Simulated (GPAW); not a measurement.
# Collinear magnetic orders of zigzag Fe chain, bond 2.458 A with GPAW

Does zigzag Fe chain, bond 2.458 A prefer parallel or opposed moments, or none?

Method: PBE; plane waves with GPAW's PAW setups, scalar-relativistic, in GPAW 26.7.0.

## (1) Set-up

The cell holds 2 atoms: 2 Fe. Its edges and angles: a = 12.000 Å, b = 12.000 Å, c = 2.950 Å, α = 90.0°, β = 90.0°, γ = 90.0°. model lattice. Vacuum lies along a and b. The structure's axis is c.

Structure file:

```cif
data_structure
_symmetry_space_group_name_H-M 'P 1'
_symmetry_Int_Tables_number 1
_cell_length_a 12.0000
_cell_length_b 12.0000
_cell_length_c 2.9496
_cell_angle_alpha 90.000
_cell_angle_beta 90.000
_cell_angle_gamma 90.000
_cell_volume 424.74
loop_
_atom_site_label
_atom_site_type_symbol
_atom_site_fract_x
_atom_site_fract_y
_atom_site_fract_z
_atom_site_occupancy
Fe1 Fe 0.41807 0.50000 0.00000 1
Fe2 Fe 0.58193 0.50000 0.50000 1
```

## (2) Start 1: ferro ++

Parallel moments need no larger cell; this start tests for a ferromagnetic state only.

order1.py

```python
import json
import numpy as np
from ase import Atoms
from ase.parallel import paropen, parprint
from gpaw import GPAW

atoms = Atoms(['Fe', 'Fe'],
    cell=[[12.0, 0.0, 0.0],
         [0.0, 12.0, 0.0],
         [0.0, 0.0, 2.9496]],
    scaled_positions=[[0.41806667, 0.5, 0.0],
         [0.58193333, 0.5, 0.5]],
    pbc=True,
    magmoms=[2.8, 2.8])
atoms.calc = GPAW(mode={'name': 'pw', 'ecut': 550},
    xc='PBE',
    kpts={'size': (1, 1, 10), 'gamma': True},
    occupations={'name': 'fermi-dirac', 'width': 0.05},
    convergence={'density': 1e-05, 'energy': 1e-05},
    maxiter=200,
    txt='order1.txt')
e = atoms.get_potential_energy(force_consistent=True)
res = {'free_energy': e, 'energy_sigma0': atoms.get_potential_energy(), 'fermi_energy': atoms.calc.get_fermi_level()}
res['moments'] = atoms.get_magnetic_moments().tolist()
res['total'] = atoms.get_magnetic_moment()
parprint('site moments (muB):', np.round(res['moments'], 3))
parprint(f"total moment: {res['total']:.3f} muB")
parprint(f'free energy: {e:.6f} eV')
atoms.calc.write('order1.gpw')
with paropen('results.json', 'w') as f:
    json.dump(res, f)
```

On the command line:

```
> OMP_NUM_THREADS=1 python3 order1.py > order1.log
```

Output:

```text
site moments (muB): [3.055 3.055]
total moment: 6.800 muB
free energy: -12.983574 eV

--- order1.txt ---
Input parameters:
  mode=PW(ecut=550),
  convergence={'density': 1e-05, 'energy': 1e-05},
  kpts=MonkhorstPack(size=(1, 1, 10), gamma=True),
  maxiter=200,
  occupations=Occupations(name='fermi-dirac', width=0.05),
  xc=XC(name='PBE')

Diagonalizing LCAO Hamiltonian
Converting LCAO to pw mode
        .----------------------------.
       /|                            |
      / |                            |
     /  |                            |
    /   .----------------------------.
   /   /                            /
  /   /              Fe            /
 *   /                            /
 |  /            Fe              /
 | /                            /
 |/                            /
 *----------------------------*

Atoms  # Å, Bohr magnetons
|   | symbol |        x |        y |        z |    initial magnetic moments |
|---|--------|----------|----------|----------|-----------------------------|
| 0 |     Fe | 5.016800 | 6.000000 | 0.000000 | ( 0.0000,  0.0000,  2.8000) |
| 1 |     Fe | 6.983200 | 6.000000 | 1.474800 | ( 0.0000,  0.0000,  2.8000) |

Unit cell  # Å
| periodic |         x |         y |        z |   lengths |    angles |
|----------|-----------|-----------|----------|-----------|-----------|
|      yes | 12.000000 |  0.000000 | 0.000000 | 12.000000 | 90.000000 |
|      yes |  0.000000 | 12.000000 | 0.000000 | 12.000000 | 90.000000 |
|      yes |  0.000000 |  0.000000 | 2.949600 |  2.949600 | 90.000000 |

Number of symmetries: 4

BZ-sampling:
  Number of BZ points: 10
  Number of IBZ points: 6

  Monkhorst-Pack size: [1, 1, 10]
  Monkhorst-Pack shift: [0.0, 0.0, 0.05]

K-points  # in reciprocal-cell coordinates
|   |                                coordinates |     weight |
|---|--------------------------------------------|------------|
| 0 | (  0.00000000,   0.00000000,   0.00000000) | 0.10000000 |
| 1 | (  0.00000000,   0.00000000,   0.10000000) | 0.20000000 |
| 2 | (  0.00000000,   0.00000000,   0.20000000) | 0.20000000 |
| 3 | (  0.00000000,   0.00000000,   0.30000000) | 0.20000000 |
| 4 | (  0.00000000,   0.00000000,   0.40000000) | 0.20000000 |
| 5 | (  0.00000000,   0.00000000,   0.50000000) | 0.10000000 |

Plane wave coefficients: 12515
Cutoff: 550.0 eV

Spin-components: 2 (collinear spins)
Bands:           17
Projectors:      12
Spin-degeneracy: 1
Datatype:        complex128

Parallelization:
  kpt:    1
  domain: 1
  band:   1

Density:
  Valence electrons: 16.0
  Components: 2
  Grid points: [70 70 16]
  Charge: 0.0  # |e|

Potential:
  Grid points: [70 70 16]

species:
  Fe:
    name:    Iron
    Z:       26.0
    valence: 8
    core:    18
    charge:  0.0  # [|e|]
    compensation charges:
      type: gauss
      rc: 0.33  # [Å]
      lmax: 2
    cutoffs:
      filter: 2.06  # [Å]
      core: 2.67  # [Å]
    projectors
    | kind |    occ | energy [eV] | rcut [Å] |
    |------|--------|-------------|----------|
    |   4s |  2.000 |      -5.291 |    1.164 |
    |   4p |  0.000 |      -1.326 |    1.058 |
    |   3d |  6.000 |      -7.505 |    1.058 |
    |    s |        |      21.920 |    1.164 |
    |    p |        |      25.885 |    1.058 |
    |    d |        |      19.706 |    1.058 |

    Using partial waves for Fe as LCAO basis

Reference energy: -69238.909200  # eV

eigensolver:
  PPCG
  Converge bands: occupied
  niter=2

density mixing:
  MSR1-Mixer
  Pratt-step length: 0.05
  Maximum mixing coefficient: 0.75
  Old densities: 10
  SVD Regularization: 0.005
  Good broyden scale: 1.0
  Trust region scale: 1.0
  Backstep threshold: 4.0
  History deletion threshold: 6.0
  Fourier metric: weight=20.0, sigma=0.015

occupation numbers:
  Fermi-Dirac:
    width: 0.0500  # eV

poisson solver:
  ecut: 4400.0  # eV

xc functional:
  name: PBE with 2 nearest neighbor stencil

convergence criteria:
- Maximum integral of absolute [dens]ity change: 1e-05 electrons / valence electron
- Maximum [total energy] change in last 3 cyles: 1e-05 eV / valence electron
- Maximum integral of absolute [eigenst]ate change: 4e-08 eV^2 / valence electron
maximum number of iterations: 200

SCF iterations
|iter     |      energy | eigst |  dens |  magmom |
|---------|-------------|-------|-------|---------|
|iter:   1|       0s |  -14.619961 | +0.10 |       |  +5.6099|
|iter:   2|       3s |  -13.933617 | -1.29 | -0.63 |  +5.6191|
|iter:   3|       6s |  -12.888426 | -0.19 | -0.68 |  +5.7046|
|iter:   4|       9s |  -12.847804 | -0.96 | -0.83 |  +6.0251|
|iter:   5|      11s |  -13.897037 | -1.23 | -1.03 |  +6.1991|
|iter:   6|      14s |  -23.044005 | -0.02 | -0.50 |  +6.1131|
|iter:   7|      17s |  -18.238441 | +0.42 | -0.15 |  +5.8609|
|iter:   8|      20s |  -12.811536 | -0.62 | -0.23 |  +5.9471|
|iter:   9|      23s |  -12.915222 | -2.02 | -1.03 |  +6.2962|
|iter:  10|      26s |  -12.960360 | -1.96 | -1.22 |  +6.6363|
|iter:  11|      30s |  -12.954910 | -2.84 | -1.51 |  +6.5707|
|iter:  12|      33s |  -12.956014 | -3.47 | -1.55 |  +6.5387|
|iter:  13|      36s |  -12.966732 | -2.93 | -1.55 |  +6.6293|
|iter:  14|      40s |  -12.966392 | -4.45 | -1.77 |  +6.6181|
|iter:  15|      43s |  -12.976968 | -3.07 | -1.74 |  +6.6880|
|iter:  16|      47s |  -12.969638 | -3.27 | -1.56 |  +6.6999|
|iter:  17|      50s |  -12.970881 | -3.26 | -1.90 |  +6.8012|
|iter:  18|      55s |  -12.972279 | -3.42 | -2.05 |  +6.7896|
|iter:  19|      59s |  -12.972284 | -4.59 | -2.12 |  +6.7917|
|iter:  20|      63s |  -12.972626 | -4.24 | -2.26 |  +6.8017|
|iter:  21|      66s |  -12.972623 | -5.26 | -2.86 |  +6.8014|
|iter:  22|      70s |  -12.972624c| -5.75 | -3.00 |  +6.8005|
|iter:  23|      74s |  -12.972626c| -6.36 | -3.41 |  +6.7998|
|iter:  24|      78s |  -12.972628c| -6.65 | -3.80 |  +6.7998|
|iter:  25|      81s |  -12.972629c| -7.51c| -4.31 |  +6.7997|
|iter:  26|      82s |  -12.972629c| -7.72c| -4.63 |  +6.7997|
|iter:  27|      84s |  -12.972629c| -7.81c| -4.52 |  +6.7997|
|iter:  28|      86s |  -12.972629c| -7.88c| -4.76 |  +6.7997|
|iter:  29|      88s |  -12.972629c| -8.25c| -5.27c|  +6.7997|

Converged in 29 steps
Energy contributions relative to reference atoms: (reference = -69238.909200)

Energy contributions:
  Kinetic:          21.312052
  Coulomb:         -17.645389
  Zero:             -0.058227
  External:          0.000000
  Xc:              -16.570120
  Entropy:          -0.021890
  Spinorbit:         0.000000
  ----------------------------
  Free energy:     -12.983574
  Extrapolated:    -12.972629

dipole moment: (-0.000114, -0.000118, -7.126776)  # |e|*Ang

Total magnetic moment: (0.000000, 0.000000, 6.799700)

Local magnetic moments
|        x |        y |        z |
|----------|----------|----------|
| 0.000000 | 0.000000 | 3.054511 |  # Fe   0
| 0.000000 | 0.000000 | 3.054512 |  # Fe   1

Fermi level: -2.912
Eigenvalues  # (at kpt = [0.000, 0.000, 0.000])
| band index |      eig [eV] | occ [0-1] |      eig [eV] | occ [0-1] |
|------------|---------------|-----------|---------------|-----------|
|          0 |        -7.474 |     1.000 |        -6.811 |     1.000 |
|          1 |        -6.752 |     1.000 |        -4.591 |     1.000 |
|          2 |        -6.054 |     1.000 |        -3.619 |     1.000 |
|          3 |        -5.907 |     1.000 |        -3.174 |     0.995 |
|          4 |        -5.729 |     1.000 |        -3.026 |     0.907 |
|          5 |        -5.461 |     1.000 |        -2.377 |     0.000 |
|          6 |        -5.304 |     1.000 |        -2.347 |     0.000 |
|          7 |        -5.244 |     1.000 |        -2.263 |     0.000 |
|          8 |        -5.158 |     1.000 |        -2.034 |     0.000 |
|          9 |        -4.932 |     1.000 |        -2.026 |     0.000 |
|         10 |        -4.182 |     1.000 |        -1.849 |     0.000 |
|         11 |        -4.021 |     1.000 |        -1.523 |     0.000 |
|         12 |        -2.162 |     0.000 |        -1.219 |     0.000 |
|         13 |        -1.191 |     0.000 |        -0.500 |     0.000 |
|         14 |         0.315 |     0.000 |         0.738 |     0.000 |
|         15 |         0.604 |     0.000 |         1.049 |     0.000 |
|         16 |         1.286 |     0.000 |         1.530 |     0.000 |

No gap
No difference between direct/indirect transitions
```

Run time: 95 s. Hardware: 1 MPI rank of AMD EPYC 7R43, shared host; peak memory 0.38 GiB.

This step gave:

```
magnetization  : 6.800 μB
final state    : ferromagnetic
largest moment : 3.055 μB
```

After 29 cycles the largest moment stands at 3.05 μB.

## (3) Run 2 (antiferro +-)

Reversing part of the moments tests the sign of the couplings between them.

order2.py is the script of step 2 with these lines changed:

```diff
@@ -13,3 +13,3 @@
     pbc=True,
-    magmoms=[2.8, 2.8])
+    magmoms=[2.8, -2.8])
 atoms.calc = GPAW(mode={'name': 'pw', 'ecut': 550},
@@ -20,3 +20,3 @@
     maxiter=200,
-    txt='order1.txt')
+    txt='order2.txt')
 e = atoms.get_potential_energy(force_consistent=True)
@@ -28,3 +28,3 @@
 parprint(f'free energy: {e:.6f} eV')
-atoms.calc.write('order1.gpw')
+atoms.calc.write('order2.gpw')
 with paropen('results.json', 'w') as f:
```

On the command line:

```
> OMP_NUM_THREADS=1 python3 order2.py > order2.log
```

Output:

```text
site moments (muB): [ 2.917 -2.917]
total moment: -0.000 muB
free energy: -12.031960 eV

--- order2.txt ---
Input parameters:
  mode=PW(ecut=550),
  convergence={'density': 1e-05, 'energy': 1e-05},
  kpts=MonkhorstPack(size=(1, 1, 10), gamma=True),
  maxiter=200,
  occupations=Occupations(name='fermi-dirac', width=0.05),
  xc=XC(name='PBE')

Diagonalizing LCAO Hamiltonian
Converting LCAO to pw mode
        .----------------------------.
       /|                            |
      / |                            |
     /  |                            |
    /   .----------------------------.
   /   /                            /
  /   /              Fe            /
 *   /                            /
 |  /            Fe              /
 | /                            /
 |/                            /
 *----------------------------*

Atoms  # Å, Bohr magnetons
|   | symbol |        x |        y |        z |    initial magnetic moments |
|---|--------|----------|----------|----------|-----------------------------|
| 0 |     Fe | 5.016800 | 6.000000 | 0.000000 | ( 0.0000,  0.0000,  2.8000) |
| 1 |     Fe | 6.983200 | 6.000000 | 1.474800 | ( 0.0000,  0.0000, -2.8000) |

Unit cell  # Å
| periodic |         x |         y |        z |   lengths |    angles |
|----------|-----------|-----------|----------|-----------|-----------|
|      yes | 12.000000 |  0.000000 | 0.000000 | 12.000000 | 90.000000 |
|      yes |  0.000000 | 12.000000 | 0.000000 | 12.000000 | 90.000000 |
|      yes |  0.000000 |  0.000000 | 2.949600 |  2.949600 | 90.000000 |

Number of symmetries: 4

BZ-sampling:
  Number of BZ points: 10
  Number of IBZ points: 6

  Monkhorst-Pack size: [1, 1, 10]
  Monkhorst-Pack shift: [0.0, 0.0, 0.05]

Plane wave coefficients: 12515
Cutoff: 550.0 eV

Spin-components: 2 (collinear spins)
Bands:           14
Projectors:      12
Spin-degeneracy: 1
Datatype:        complex128

Parallelization:
  kpt:    1
  domain: 1
  band:   1

Density:
  Valence electrons: 16.0
  Components: 2
  Grid points: [70 70 16]
  Charge: 0.0  # |e|

Potential:
  Grid points: [70 70 16]

[... setups left out ...]
Reference energy: -69238.909200  # eV

eigensolver:
  PPCG
  Converge bands: occupied
  niter=2

density mixing:
  MSR1-Mixer
  Pratt-step length: 0.05
  Maximum mixing coefficient: 0.75
  Old densities: 10
  SVD Regularization: 0.005
  Good broyden scale: 1.0
  Trust region scale: 1.0
  Backstep threshold: 4.0
  History deletion threshold: 6.0
  Fourier metric: weight=20.0, sigma=0.015

occupation numbers:
  Fermi-Dirac:
    width: 0.0500  # eV

poisson solver:
  ecut: 4400.0  # eV

xc functional:
  name: PBE with 2 nearest neighbor stencil

convergence criteria:
- Maximum integral of absolute [dens]ity change: 1e-05 electrons / valence electron
- Maximum [total energy] change in last 3 cyles: 1e-05 eV / valence electron
- Maximum integral of absolute [eigenst]ate change: 4e-08 eV^2 / valence electron
maximum number of iterations: 200

SCF iterations
|iter     |      energy | eigst |  dens |  magmom |
|---------|-------------|-------|-------|---------|
|iter:   1|       0s |  -13.466429 | -0.10 |       |  +0.0000|
|iter:   2|       3s |  -12.776963 | -1.26 | -0.63 |  +0.0000|
|iter:   3|       5s |  -11.836178 | -0.25 | -0.70 |  -0.0000|
|iter:   4|       8s |  -11.852942 | -1.10 | -0.98 |  +0.0000|
|iter:   5|      10s |  -11.983560 | -1.55 | -1.16 |  -0.0000|
|iter:   6|      13s |  -12.008238 | -1.68 | -1.36 |  +0.0000|
|iter:   7|      15s |  -12.011394 | -2.47 | -1.89 |  -0.0000|
|iter:   8|      18s |  -12.011139 | -3.18 | -1.90 |  +0.0000|
|iter:   9|      20s |  -12.011831 | -3.69 | -2.33 |  -0.0000|
|iter:  10|      22s |  -12.013591 | -3.79 | -2.66 |  +0.0019|
|iter:  11|      25s |  -12.013108 | -4.19 | -2.05 |  -0.0001|
|iter:  12|      27s |  -12.013357 | -5.03 | -2.85 |  -0.0000|
|iter:  13|      29s |  -12.013759 | -4.90 | -3.00 |  +0.0000|
|iter:  14|      31s |  -12.013770 | -6.01 | -3.50 |  +0.0000|
|iter:  15|      33s |  -12.013844c| -6.02 | -3.78 |  -0.0000|
|iter:  16|      35s |  -12.013843c| -7.02 | -3.94 |  +0.0000|
|iter:  17|      37s |  -12.013818c| -7.04 | -4.34 |  -0.0000|
|iter:  18|      39s |  -12.013827c| -7.64c| -4.60 |  -0.0000|
|iter:  19|      41s |  -12.013828c| -8.26c| -5.09c|  -0.0000|

Converged in 19 steps
Energy contributions relative to reference atoms: (reference = -69238.909200)

Energy contributions:
  Kinetic:          21.501135
  Coulomb:         -17.652744
  Zero:             -0.062901
  External:          0.000000
  Xc:              -15.781186
  Entropy:          -0.036264
  Spinorbit:         0.000000
  ----------------------------
  Free energy:     -12.031960
  Extrapolated:    -12.013828

dipole moment: (-0.000117, -0.000118, -7.138084)  # |e|*Ang

Total magnetic moment: (0.000000, 0.000000, -0.000001)

Local magnetic moments
|        x |        y |         z |
|----------|----------|-----------|
| 0.000000 | 0.000000 |  2.917075 |  # Fe   0
| 0.000000 | 0.000000 | -2.917076 |  # Fe   1

Fermi level: -2.993
Eigenvalues  # (at kpt = [0.000, 0.000, 0.000])
| band index |      eig [eV] | occ [0-1] |      eig [eV] | occ [0-1] |
|------------|---------------|-----------|---------------|-----------|
|          0 |        -7.390 |     1.000 |        -7.390 |     1.000 |
|          1 |        -6.394 |     1.000 |        -6.394 |     1.000 |
|          2 |        -6.017 |     1.000 |        -6.017 |     1.000 |
|          3 |        -5.985 |     1.000 |        -5.985 |     1.000 |
|          4 |        -5.416 |     1.000 |        -5.416 |     1.000 |
|          5 |        -4.976 |     1.000 |        -4.976 |     1.000 |
|          6 |        -3.891 |     1.000 |        -3.891 |     1.000 |
|          7 |        -3.210 |     0.987 |        -3.210 |     0.987 |
|          8 |        -2.652 |     0.001 |        -2.652 |     0.001 |
|          9 |        -2.574 |     0.000 |        -2.574 |     0.000 |
|         10 |        -2.530 |     0.000 |        -2.530 |     0.000 |
|         11 |        -2.302 |     0.000 |        -2.302 |     0.000 |
|         12 |        -1.865 |     0.000 |        -1.865 |     0.000 |
|         13 |        -0.940 |     0.000 |        -0.940 |     0.000 |

Gap: 0.151 eV
Transition (v -> c):
  (s=0, k=2, n=7, [0.00, 0.00, 0.20]) -> (s=1, k=2, n=8, [0.00, 0.00, 0.20])
No difference between direct/indirect transitions
```

Wall time 47 s (1 MPI rank); peak memory 0.37 GiB.

Numbers from this step:

```yaml
magnetization: 0 μB
final_state: antiferromagnetic
largest_moment: 2.917 μB
```

It lies 476 meV a seeded atom over the first start, and its largest moment is 2.92 μB against 3.05 μB.

## (4) Order 3, typed as antiferro q=(0,0,1/2) +-+-

Reversing part of the moments tests the sign of the couplings between them.

The cell is doubled to 4 atoms to hold this order. Its mesh is chosen so that both cells sample the same points.

order3.py

```python
import json
import numpy as np
from ase import Atoms
from ase.parallel import paropen, parprint
from gpaw import GPAW

atoms = Atoms(['Fe', 'Fe', 'Fe', 'Fe'],
    cell=[[12.0, 0.0, 0.0],
         [0.0, 12.0, 0.0],
         [0.0, 0.0, 5.8992]],
    scaled_positions=[[0.41806667, 0.5, 0.0],
         [0.41806667, 0.5, 0.5],
         [0.58193333, 0.5, 0.25],
         [0.58193333, 0.5, 0.75]],
    pbc=True,
    magmoms=[2.8, -2.8, 2.8, -2.8])
atoms.calc = GPAW(mode={'name': 'pw', 'ecut': 550},
    xc='PBE',
    kpts={'size': (1, 1, 5), 'gamma': True},
    occupations={'name': 'fermi-dirac', 'width': 0.05},
    convergence={'density': 1e-05, 'energy': 1e-05},
    maxiter=200,
    txt='order3.txt')
e = atoms.get_potential_energy(force_consistent=True)
res = {'free_energy': e, 'energy_sigma0': atoms.get_potential_energy(), 'fermi_energy': atoms.calc.get_fermi_level()}
res['moments'] = atoms.get_magnetic_moments().tolist()
res['total'] = atoms.get_magnetic_moment()
parprint('site moments (muB):', np.round(res['moments'], 3))
parprint(f"total moment: {res['total']:.3f} muB")
parprint(f'free energy: {e:.6f} eV')
atoms.calc.write('order3.gpw')
with paropen('results.json', 'w') as f:
    json.dump(res, f)
```

On the command line:

```
> OMP_NUM_THREADS=1 python3 order3.py > order3.log
```

Output:

```text
site moments (muB): [ 2.969 -2.969  2.969 -2.969]
total moment: 0.000 muB
free energy: -24.788548 eV

--- order3.txt ---
Input parameters:
  mode=PW(ecut=550),
  convergence={'density': 1e-05, 'energy': 1e-05},
  kpts=MonkhorstPack(size=(1, 1, 5), gamma=True),
  maxiter=200,
  occupations=Occupations(name='fermi-dirac', width=0.05),
  xc=XC(name='PBE')

Diagonalizing LCAO Hamiltonian
Converting LCAO to pw mode
[...]
|         21 |        -1.932 |     0.000 |        -1.932 |     0.000 |
|         22 |        -1.363 |     0.000 |        -1.363 |     0.000 |
|         23 |        -1.242 |     0.000 |        -1.242 |     0.000 |

Gap: 0.088 eV
Transition (v -> c):
  (s=1, k=0, n=15, [0.00, 0.00, 0.00]) -> (s=0, k=1, n=16, [0.00, 0.00, 0.20])
Direct/indirect transitions are different
Direct gap: 0.146 eV
Transition at: (s=1->0, k=0, n=15, [0.00, 0.00, 0.00])


[key lines of the parts left out:]
Free energy:     -24.788548
Converged in 32 steps
dipole moment: (-0.000229, -0.000236, -14.218371)  # |e|*Ang
Fermi level: -2.870
```

The job ended after 2.4 min (1 MPI rank; peak memory 0.65 GiB).

Spin moment in the augmentation sphere by atom:

```csv
atom,spin moment in the augmentation sphere (μB)
Fe1,2.97
Fe2,-2.97
Fe3,2.97
Fe4,-2.97
```

Read from the output:

```
magnetization : 0 μB
final state   : antiferromagnetic
```

It lies 295 meV a seeded atom over the first start, and its largest moment is 2.97 μB against 3.05 μB.

[end of part 1 of 2]

[Logs and program files are shortened in this print: banners, set-up blocks, solver, clock and traceback lines can be left out without a mark of their own.]

[Logs are printed without paths, hosts, clocks, repeated set-up lines and the standing remarks that a program may print on its own settings, such as how far it seeks lower states.]

[Hosts, paths, dates, database ids (printed as entryN), source tags and the programs' standing remarks are cut or masked in the printed files.]

[Where a cell is said to come from a database of computed structures, the database is the Materials Project.]
